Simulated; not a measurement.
# Simulated STM of Pd(110)-(3x1)-Sb surface alloy, part 2 of 3

What would an STM show on Pd(110)-(3x1)-Sb surface alloy at several biases?

Plane-wave DFT, PBE, built-in PAW (the session's first sound run).

So far, work function, upper face (eV): step 2 (relaxation) 4.59.

## Step 3: Images and spectra

This step: plane-wave DFT, PBE, built-in PAW; Tersoff-Hamann images.

In the Tersoff-Hamann model the current follows the density of the states between the Fermi level and the bias, at the tip's place. That density is a faint tail, so the mesh is dense, empty bands are added and converged tightly, and narrow windows give the spectrum.

The input, input.yaml:

```yaml
crystal:
  lattice:
    - [3.89, 0.0, 0.0]
    - [0.0, 8.2519361364, 0.0]
    - [0.0, 0.0, 22.8012907576]
  atoms:
    - { symbol: Pd, position: [0.0, 1.7e-09, 0.3727859133] }
    - { symbol: Pd, position: [0.0, 0.3333333317, 0.3727859133] }
    - { symbol: Pd, position: [0.0, 0.6666666667, 0.3727859133] }
    - { symbol: Pd, position: [0.5, 0.1666666667, 0.4331036692] }
    - { symbol: Pd, position: [0.5, 0.5000000017, 0.4331036692] }
    - { symbol: Pd, position: [0.5, 0.8333333317, 0.4331036692] }
    - { symbol: Pd, position: [0.0, 0.0015662661, 0.4955258844] }
    - { symbol: Pd, position: [0.0, 0.3317670672, 0.4955258844] }
    - { symbol: Pd, position: [0.0, 0.6666666667, 0.4954540998] }
    - { symbol: Pd, position: [0.5, 0.1666666667, 0.5601390613] }
    - { symbol: Pd, position: [0.5, 0.4988954266, 0.5606894866] }
    - { symbol: Pd, position: [0.5, 0.8344379068, 0.5606894866] }
    - { symbol: Pd, position: [0.0, -0.0012273039, 0.6192751061] }
    - { symbol: Pd, position: [0.0, 0.3345606373, 0.6192751061] }
    - { symbol: Sb, position: [0.0, 0.6666666667, 0.6167999074] }
kpoints:
  mp_grid: { grid: [16, 8, 1] }
hamiltonian:
  xc: pbe
scf:
  occupations: { method: fermi_dirac, width: 0.05 }
  convergence: { dr2_threshold: 1.0e-09 }
  n_extra_bands: 30
efield:
  axis: 3
  dipole_correction: true
  ramp_position: 0.97
  ramp_width: 0.06
output:
  band_densities:
    - { e_range: [-0.1, 0] }
    - { e_range: [-0.5, 0] }
    - { e_range: [-1.0, 0] }
    - { e_range: [0, 0.1] }
    - { e_range: [0, 0.5] }
    - { e_range: [0, 1.0] }
    - { e_range: [-2.0, -1.8] }
    - { e_range: [-1.8, -1.6] }
    - { e_range: [-1.6, -1.4] }
    - { e_range: [-1.4, -1.2] }
    - { e_range: [-1.2, -1.0] }
    - { e_range: [-1.0, -0.8] }
    - { e_range: [-0.8, -0.6] }
    - { e_range: [-0.6, -0.4] }
    - { e_range: [-0.4, -0.2] }
    - { e_range: [-0.2, 0.0] }
    - { e_range: [0.0, 0.2] }
    - { e_range: [0.2, 0.4] }
    - { e_range: [0.4, 0.6] }
    - { e_range: [0.6, 0.8] }
    - { e_range: [0.8, 1.0] }
    - { e_range: [1.0, 1.2] }
    - { e_range: [1.2, 1.4] }
    - { e_range: [1.4, 1.6] }
    - { e_range: [1.6, 1.8] }
    - { e_range: [1.8, 2.0] }
  band_residual_tolerance: 0.0001
  dos: { projected: true, e_range: [-5, 4] }
  write_potential: true
  write_density: true
  volumetric_format: npy
```

Command:

```sh
dft run input.yaml --threads 4 --pin off --max-ram 6144MiB --backend cpu --events-out ev --progress --plain --runs-dir out
```

Numbers of over 12 decimals in the logs are rounded to 6 here.

What it wrote:

```text
[...]
Crystal: 15 atoms, lattice volume = 731.922 Å³
Basis set: ecut = 420 eV, 14311 PW (Γ)
Bands: 164, of which v1, the nominal top of the filled ones, is band 134 counted from 1 (133 counted from 0)
Symmetry: 4 space group operations
[...]
k-points: 45 of 128
[...]
SCF iter   1: F=—  HF=-104100.742524 eV  |F-HF|=—  |Δ(HF+E_count)|=         —  Δρ=6.61e-3  dr2=1.56e0  ethr=1.77e-3  p=0.060 e·Å  D=1.50e-2 V/Å  ΔV_dip=-0.34 eV  dr2_dipole=2.31e-1  V_vac-E_F(+/−)=4.34/4.68 eV  ⟨swp⟩=7.8  Hψ=32440  notcnv=0  defer=464
[...]
SCF iter  15: F=-104100.684870 eV  HF=-104100.684870 eV  |F-HF|=5.68e-10  |Δ(HF+E_count)|=   8.93e-9  Δρ=1.77e-7  dr2=3.38e-10  ethr=1.00e-12  p=0.050 e·Å  D=1.24e-2 V/Å  ΔV_dip=-0.28 eV  dr2_dipole=2.92e-12  V_vac-E_F(+/−)=4.60/4.89 eV  ⟨swp⟩=23.1  Hψ=36719  notcnv=0
SCF 1 converged in 15 iterations: F = -104100.684870 eV  dr2 = 3.38e-10
[...]
WARN: The input density's exchange-correlation potential varies sharply where the density is thin. Do not read a vacuum level from v_tot or v_xc, or from such a field of the output density. On a cell that repeats whose density bears no net charge and no dipole along the vacuum's axis use v_es (v_loc + v_h of the components); under efield.dipole_correction with no amplitude use v_es + v_field, which holds any external [...]
SCF converged after 15 iterations
Free energy (F): -104100.684870 eV
[...]
Internal energy: -104100.443581 eV  (E = F + TS)
E sigma→0 (E₀):  -104100.564226 eV
Entropy (-TS):   -0.241288 eV (-16.086 meV/atom)
Fermi energy:    2.754729 eV
Dipole field:    D = 0.012374 V/Å  (p = 0.050052 e·Å, saw-weighted, corrected)
Work function:   Φ+ = 4.6037 eV   Φ− = 4.8859 eV
[...]
--- Band table (eV; the first three rows and the last of 45) ---
  k-point 0: bands = [... 130 lower, 2.5353, 2.6286, 2.6461, 2.7844, 2.8033, 2.8958, 2.8980, 2.9337, ... 26 higher]
  k-point 1: bands = [... 130 lower, 2.5306, 2.5596, 2.7492, 2.8104, 2.8645, 2.8933, 2.9362, 3.1746, ... 26 higher]
  k-point 2: bands = [... 130 lower, 2.5780, 2.7190, 2.7586, 2.7929, 2.9068, 2.9570, 2.9578, 3.4790, ... 26 higher]
  k-point 44: bands = [... 130 lower, 2.7247, 2.7789, 2.8288, 2.8540, 3.0853, 3.2899, 3.5669, 3.8510, ... 26 higher]
--- Band densities, each state counted as filled ---
  window                                       electrons  max residual (eV)  cut levels
  e_range: [-0.1, 0]                            3.171875             3.3e-6           0
  e_range: [-0.5, 0]                           17.640625             3.3e-6           0
  e_range: [-1, 0]                             34.375000             3.3e-6           0
  e_range: [0, 0.1]                             2.921875             6.8e-6           0
  e_range: [0, 0.5]                             5.937500             2.5e-5           0
  e_range: [0, 1]                               8.687500             3.3e-5           0
  e_range: [-2, -1.8]                           7.734375             2.1e-6           0
  e_range: [-1.8, -1.6]                         5.140625             2.2e-6           0
  e_range: [-1.6, -1.4]                         5.546875             2.0e-6           0
  e_range: [-1.4, -1.2]                         6.437500             2.1e-6           0
  e_range: [-1.2, -1]                           6.125000             2.1e-6           0
  e_range: [-1, -0.8]                           6.093750             2.3e-6           0
  e_range: [-0.8, -0.6]                         6.453125             2.0e-6           0
  e_range: [-0.6, -0.4]                         7.843750             2.2e-6           0
  e_range: [-0.4, -0.2]                         7.234375             2.1e-6           0
  e_range: [-0.2, 0]                            6.750000             3.3e-6           0
  e_range: [0, 0.2]                             4.109375             1.5e-5           0
  e_range: [0.2, 0.4]                           1.125000             1.7e-5           0
  e_range: [0.4, 0.6]                           1.234375             3.2e-5           0
  e_range: [0.6, 0.8]                           0.906250             3.0e-5           0
  e_range: [0.8, 1]                             1.312500             3.3e-5           0
  e_range: [1, 1.2]                             0.718750             2.1e-5           0
  e_range: [1.2, 1.4]                           1.156250             3.4e-5           0
  e_range: [1.4, 1.6]                           1.062500             1.9e-5           0
  e_range: [1.6, 1.8]                           0.859375             1.8e-5           0
  e_range: [1.8, 2]                             1.031250             1.9e-5           0
```

Wall time 3.3 min (4 threads of Intel Xeon Platinum 8488C (Sapphire Rapids), shared host); peak memory 4.5 GiB; 13 min of CPU time.

In the SCF lines HF is the Harris–Foulkes energy and dr2 the Hartree energy of the density residual, in eV; the loop may stop once dr2 is under the threshold and the program's other checks hold. Hψ counts applications of the Hamiltonian.

This step gave:

| Quantity | Value |
| --- | --- |
| energy at zero smearing | -104100.5642 eV |
| work function, upper face | 4.604 eV |
| work function, lower face | 4.886 eV |
| dipole along the normal | 0.05005 e·Å |
| decay constant at -0.1 V | 1.160 Å⁻¹ |
| decay constant at -0.5 V | 1.193 Å⁻¹ |
| decay constant at -1 V | 1.215 Å⁻¹ |
| decay constant at +0.1 V | 1.116 Å⁻¹ |
| decay constant at +0.5 V | 1.110 Å⁻¹ |
| decay constant at +1 V | 1.086 Å⁻¹ |
| step between the vacuum levels | -0.2821 eV |

Tip height over the top atom over a1 and a2. Constant current at the density 3.571e-04 e/Å^3, sample bias +1 V.

Ten even steps from '0' (2.65 Å) to '9' (3.20 Å), each cell a mean:
```
888887776655544555667778888
777776655444333344455667777
666665544332222223344556666
655554433211100111233445555
665554432210000001223445556
666655433210000001233455666
666665443210000001234456666
666665443210000001234456666
666655433210000001233455666
665554432210000001223445556
665554433211100111233445556
666665544332222223344556666
777776665544333344556667777
888887776655544555667778888
999998877766655666777889999
999999887766666666778899999
999999887776666667778899999
999999887776666667778899999
999999887776666667778899999
999999887776666667778899999
999999887766666666778899999
999998877766555566777889999
```
Columns: a1 from 0 to 0.963; rows upwards: a2 from 0 to 0.967.

Tip height over the top atom over a1 and a2. Constant current at the density 2.207e-05 e/Å^3, sample bias -0.1 V.

Values in Å, 12 rows by 16 columns, each cell a mean:
```
3.13 3.11 3.09 3.04 2.98 2.91 2.84 2.79 2.78 2.81 2.87 2.94 3.00 3.06 3.10 3.12
3.08 3.07 3.04 3.00 2.95 2.89 2.82 2.78 2.77 2.80 2.85 2.91 2.97 3.02 3.05 3.08
3.14 3.13 3.10 3.06 3.01 2.95 2.89 2.85 2.84 2.86 2.92 2.97 3.03 3.08 3.11 3.14
3.22 3.21 3.18 3.14 3.09 3.03 2.97 2.92 2.91 2.94 2.99 3.05 3.11 3.16 3.19 3.21
3.19 3.18 3.16 3.12 3.06 3.00 2.94 2.90 2.89 2.91 2.97 3.03 3.08 3.14 3.17 3.19
3.10 3.09 3.07 3.02 2.97 2.91 2.85 2.81 2.80 2.83 2.88 2.94 2.99 3.04 3.08 3.10
3.10 3.08 3.06 3.01 2.95 2.89 2.83 2.78 2.77 2.80 2.85 2.92 2.98 3.03 3.07 3.09
3.14 3.13 3.10 3.05 2.99 2.92 2.85 2.80 2.78 2.81 2.88 2.95 3.02 3.07 3.11 3.14
3.11 3.10 3.07 3.02 2.95 2.88 2.81 2.75 2.74 2.77 2.84 2.91 2.98 3.04 3.08 3.10
3.03 3.02 2.99 2.94 2.88 2.81 2.73 2.68 2.67 2.70 2.76 2.84 2.91 2.97 3.00 3.03
3.06 3.05 3.02 2.97 2.90 2.83 2.76 2.70 2.69 2.72 2.79 2.86 2.93 2.99 3.03 3.05
3.13 3.12 3.09 3.04 2.98 2.91 2.83 2.78 2.76 2.80 2.86 2.93 3.00 3.06 3.10 3.13
```
Columns: a1 from 0 to 0.963; rows upwards: a2 from 0 to 0.967.

Tip height over the top atom over a1 and a2. Constant current at the density 1.035e-06 e/Å^3, sample bias -0.5 V.

Ten even steps from '_' (4.84 Å) to '@' (5.12 Å), each cell a mean:
```
**********++++++====----------------====++++++********
########******++++========----========++++******######
############****++++++============++++++****##########
%%%%%%%%%%####******++++++++++++++++******####%%%%%%%%
@@@@@@%%%%%%######******++++++++******######%%%%%%@@@@
@@@@@@@@@@%%%%%%####****************####%%%%%%@@@@@@@@
@@@@@@@@@@@@%%%%######************######%%%%@@@@@@@@@@
@@@@@@@@@@@@%%%%######************######%%%%@@@@@@@@@@
@@@@@@@@@@%%%%######****************######%%%%@@@@@@@@
@@@@%%%%%%%%######******++++++++******######%%%%%%%%@@
%%%%%%%%######******++++++++++++++++******######%%%%%%
##########******++++++============++++++******########
########******++++========----========++++******######
**********++++++====----------------====++++++********
++++++++++======----::::::::::::::::----======++++++++
++++========----::::::............::::::----========++
======------::::::....____________....::::::------====
----------::::......________________......::::--------
----------::::......________________......::::--------
======------::::::....____________....::::::------====
++++========----::::::............::::::----========++
++++++++++======------::::::::::::------======++++++++
```
Columns: a1 from 0 to 0.963; rows upwards: a2 from 0 to 0.967.

Tip height over the top atom over a1 and a2. Constant current at the density 2.418e-04 e/Å^3, sample bias -1 V.

Ten even steps from '_' (2.69 Å) to '@' (3.17 Å), each cell a mean:
```
@@@@@@@@%%%%####**++++==--------==++++**####%%%%@@@@@@
@@@@%%%%%%####**++++==----::::----==++++**####%%%%%%@@
%%%%%%####****++====--::::....::::--====++****####%%%%
########****++====--::..________..::--====++****######
%%%%######**++====--::..________..::--====++**######%%
%%%%%%%%####**++==--::..________..::--==++**####%%%%%%
@@@@@@%%%%##****==--::..________..::--==****##%%%%@@@@
@@@@@@%%%%##**++==--::..________..::--==++**##%%%%@@@@
%%%%%%%%####**++==--::..________..::--==++**####%%%%%%
%%%%######**++====--::..________..::--====++**######%%
########****++====--::..________..::--====++****######
%%%%%%####****++====--::::....::::--====++****####%%%%
@@@@%%%%%%####**++++==----::::----==++++**####%%%%%%@@
@@@@@@@@%%%%####**++++==--------==++++**####%%%%@@@@@@
@@@@@@@@@@%%%%##**++++==--------==++++**##%%%%@@@@@@@@
@@@@@@@@%%%%##****++==------------==++****##%%%%@@@@@@
%%%%%%%%####****++==----::::::::----==++****####%%%%%%
%%%%######****++==----::........::----==++****######%%
%%%%######****++==----::........::----==++****######%%
%%%%%%%%####****++==----::::::::----==++****####%%%%%%
@@@@@@@@%%%%##****++==------------==++****##%%%%@@@@@@
@@@@@@@@@@%%%%##**++++==--------==++++**##%%%%@@@@@@@@
```
Columns: a1 from 0 to 0.963; rows upwards: a2 from 0 to 0.967.

Density over a1 and a2. Constant height 5 Å over the top atom, sample bias +1 V.

Ten even steps from '_' (2.35 × 1e-6 e/Å³) to '@' (7.08 × 1e-6 e/Å³), each cell a mean:
```
**************++++++++++++++++++++++++++++************
++++++++++++================================++++++++++
========--------------::::::::::::--------------======
::::::::::::::::::....................::::::::::::::::
::::::::..............____________..............::::::
..............____________________________............
..........____________________________________........
..........____________________________________........
..............____________________________............
::::::::................________................::::::
--::::::::::::::::::................::::::::::::::::::
==========--------------::::::::--------------========
++++++++++++================================++++++++++
****************++++++++++++++++++++++++**************
%%%%%%##############****************##############%%%%
%%%%%%%%%%%%%%%%%%####################%%%%%%%%%%%%%%%%
@@@@@@@@@@@@@@%%%%%%%%%%%%%%%%%%%%%%%%%%%%@@@@@@@@@@@@
@@@@@@@@@@@@@@@@%%%%%%%%%%%%%%%%%%%%%%%%@@@@@@@@@@@@@@
@@@@@@@@@@@@@@@@%%%%%%%%%%%%%%%%%%%%%%%%@@@@@@@@@@@@@@
@@@@@@@@@@@@%%%%%%%%%%%%%%%%%%%%%%%%%%%%%%%%@@@@@@@@@@
%%%%%%%%%%%%%%%%########################%%%%%%%%%%%%%%
%%%%##############********************##############%%
```
Columns: a1 from 0 to 0.963; rows upwards: a2 from 0 to 0.967.

Table of local density of states 4 A over the top atom by energy, zero at the Fermi level; values in e/(Å³ eV):

| energy (eV) | mean over the cell | over Sb (atom 15) | over Pd (atom 13) |
| --- | --- | --- | --- |
| -1.90 | 7.9e-6 | 1.8e-5 | 6.9e-6 |
| -1.70 | 7.5e-6 | 1.8e-5 | 5.7e-6 |
| -1.50 | 1.3e-5 | 2.3e-5 | 1.1e-5 |
| -1.30 | 8.9e-6 | 7.9e-6 | 1.3e-5 |
| -1.10 | 1.1e-5 | 8.3e-6 | 1.5e-5 |
| -0.90 | 1.7e-5 | 1.0e-5 | 2.7e-5 |
| -0.70 | 2.5e-5 | 2.8e-5 | 3.5e-5 |
| -0.50 | 1.7e-5 | 1.8e-5 | 2.2e-5 |
| -0.30 | 2.6e-5 | 4.1e-5 | 3.0e-5 |
| -0.10 | 2.4e-5 | 3.8e-5 | 2.7e-5 |
| -0.05 | 2.2e-5 | 3.1e-5 | 2.6e-5 |
| 0.05 | 2.7e-5 | 3.7e-5 | 3.2e-5 |
| 0.10 | 2.5e-5 | 3.2e-5 | 3.0e-5 |
| 0.30 | 3.0e-5 | 3.3e-5 | 3.6e-5 |
| 0.50 | 3.8e-5 | 2.7e-5 | 5.2e-5 |
| 0.70 | 4.4e-5 | 2.2e-5 | 6.6e-5 |
| 0.90 | 7.3e-5 | 5.2e-5 | 1.0e-4 |
| 1.10 | 2.2e-5 | 2.2e-5 | 3.3e-5 |
| 1.30 | 7.7e-5 | 1.6e-4 | 5.9e-5 |
| 1.50 | 8.6e-5 | 1.2e-4 | 1.0e-4 |
| 1.70 | 9.6e-5 | 1.5e-4 | 8.3e-5 |
| 1.90 | 1.9e-4 | 2.4e-4 | 2.0e-4 |

States from -1 to 0 eV. The planar mean of the window's density by height over the top atom:

| height over the top atom (Å) | planar mean of the window's density (e/Å³) |
| --- | --- |
| 1.50 | 0.00870 |
| 1.75 | 0.00482 |
| 2.00 | 0.00264 |
| 2.25 | 0.00145 |
| 2.50 | 8.0e-4 |
| 2.75 | 4.4e-4 |
| 3.00 | 2.4e-4 |
| 3.25 | 1.3e-4 |
| 3.50 | 7.3e-5 |
| 3.75 | 4.0e-5 |
| 4.00 | 2.2e-5 |
| 4.25 | 1.2e-5 |
| 4.50 | 6.4e-6 |
| 4.75 | 3.5e-6 |
| 5.00 | 1.9e-6 |
| 5.25 | 1.0e-6 |
| 5.50 | 5.5e-7 |
| 5.75 | 3.0e-7 |
| 6.00 | 1.6e-7 |
| 6.25 | 8.9e-8 |
| 6.50 | 4.9e-8 |
| 6.75 | 2.7e-8 |
| 7.00 | 1.5e-8 |

Projected DOS per atom over height of the atomic layer and energy from the Fermi level. Layers: Pd3 Pd3 Pd3 Pd3 SbPd2 from below.

Ten even steps from '0' (0.01 states/eV) to '9' (3.32 states/eV), each cell a mean:
```
00000
00000
00000
00000
00000
00000
00000
00001
00001
55422
97655
86466
75545
73445
85666
65655
56563
58474
24452
25662
15752
01221
```
Columns: height of the atomic layer (Å) from 8.5 to 14.1 (not evenly spaced); rows upwards: energy from the Fermi level (eV) from -4.97 to 3.92.

[end of part 2 of 3]

[Logs are printed without paths, hosts, clocks, repeated set-up lines and the standing remarks that a program may print on its own settings, such as how far it seeks lower states.]

[Hosts, paths, dates, database ids (printed as entryN), source tags and the programs' standing remarks are cut or masked in the printed files.]
